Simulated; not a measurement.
Entries from a set of simulations; values are calculated unless marked as measured.

### The perfect W wire along [111], 24 atoms a period

The cell holds 24 atoms: 24 W. Its edges and angles: a = 18.008 Å, b = 18.447 Å, c = 2.699 Å, α = 90.0°, β = 90.0°, γ = 90.0°. Vacuum lies along a and b. The structure's axis is c.

```yaml
method: DFT PBE, plane waves, PAW; relaxation of a wire's period; PAW set soft_1 (and 1 further level or step)
program: unnamed code
settings_of_one_run: cutoff 420 eV, 1×1×30 k-mesh, Fermi-Dirac occupations, smearing width 0.05 eV, PAW set soft 1
cost: 2 runs, 9.7 min in all on 4 threads of Intel Xeon Platinum 8375C at 2.90GHz (Ice Lake), shared host (the runs of this entry)
notes: Values taken over the cell’s volume include its vacuum. Spin-orbit coupling is left out. Spin-orbit coupling is left out, which matters for the bands of heavy atoms.
cell_length_pbe: 2.699 Å
ballistic_conductance_by_band_crossings_a_lower_bound_pbe: 20 G₀
```

Under PBE the cell's length is 2.70 Å, and the bands cross the Fermi level 20 times between Γ and Z, which gives a perfect wire at least 20 G₀ (opposite crossings within one step of the path cancel in such a count). No spin was allowed, though thin wires with open d shells can turn magnetic.

[Logs are printed without paths, hosts, clocks, repeated set-up lines and the standing remarks that a program may print on its own settings, such as how far it seeks lower states.]

[Hosts, paths, dates, database ids (printed as entryN), source tags and the programs' standing remarks are cut or masked in the printed files.]
